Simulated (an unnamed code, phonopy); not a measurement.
Records of electronic-structure calculations.

### Grüneisen parameters and expansion of SrBe (hypothetical, Pm-3m)

It takes space group Pm-3m (No. 221, cubic). The conventional cell has a = 3.698 Å, b = 3.698 Å, c = 3.698 Å, α = 90.00°, β = 90.00°, γ = 90.00°. Nearest to Sr lie 8 Be at 3.20 Å. Be has 8 Sr at 3.20 Å nearest. Farther neighbours are not listed.

```yaml
method: DFT PBEsol, scalar-relativistic, plane waves, PAW (and 1 further level or step)
program: the unnamed code and phonopy 4.10.0
settings_of_one_run: cutoff 420 eV, 12×12×12 k-mesh, Methfessel-Paxton occupations, smearing width 0.15 eV, 4×4×4 q-mesh
cost: 16 runs, 16 min in all on 4 threads of Arm Neoverse V2, shared host (the runs of this entry)
notes: The structure was built from a prototype and need not be the compound’s stable phase. The fit leaves out the electrons’ free energy, which adds to C_P and to the expansion of a metal at high temperature.
volume_expansion_coefficient_at_300_k: 54.08 1e-6/K
isothermal_bulk_modulus_at_300_k: 28.5 GPa
c_p_at_300_k: 23.87 J/mol-atom/K
grueneisen_parameter_at_300_k: 1.018
mean_mode_grueneisen_parameter_at_300_k: 0.957
```

Near room temperature SrBe (hypothetical) expands by 54.1 × 10⁻⁶/K in volume by PBEsol, with C_P = 23.9 J/(mol K) per mole of atoms and B_T = 28.5 GPa. The table stops at 625 K because beyond it the fitted volume comes within 1 % of the largest computed cell, where the fit loses its support.

[Logs are printed without paths, hosts, clocks, repeated set-up lines and the standing remarks that a program may print on its own settings, such as how far it seeks lower states.]

[Hosts, paths, dates, database ids (printed as entryN), source tags and the programs' standing remarks are cut or masked in the printed files.]

[A step with changed settings may run another functional than the one named; its input shows which.]
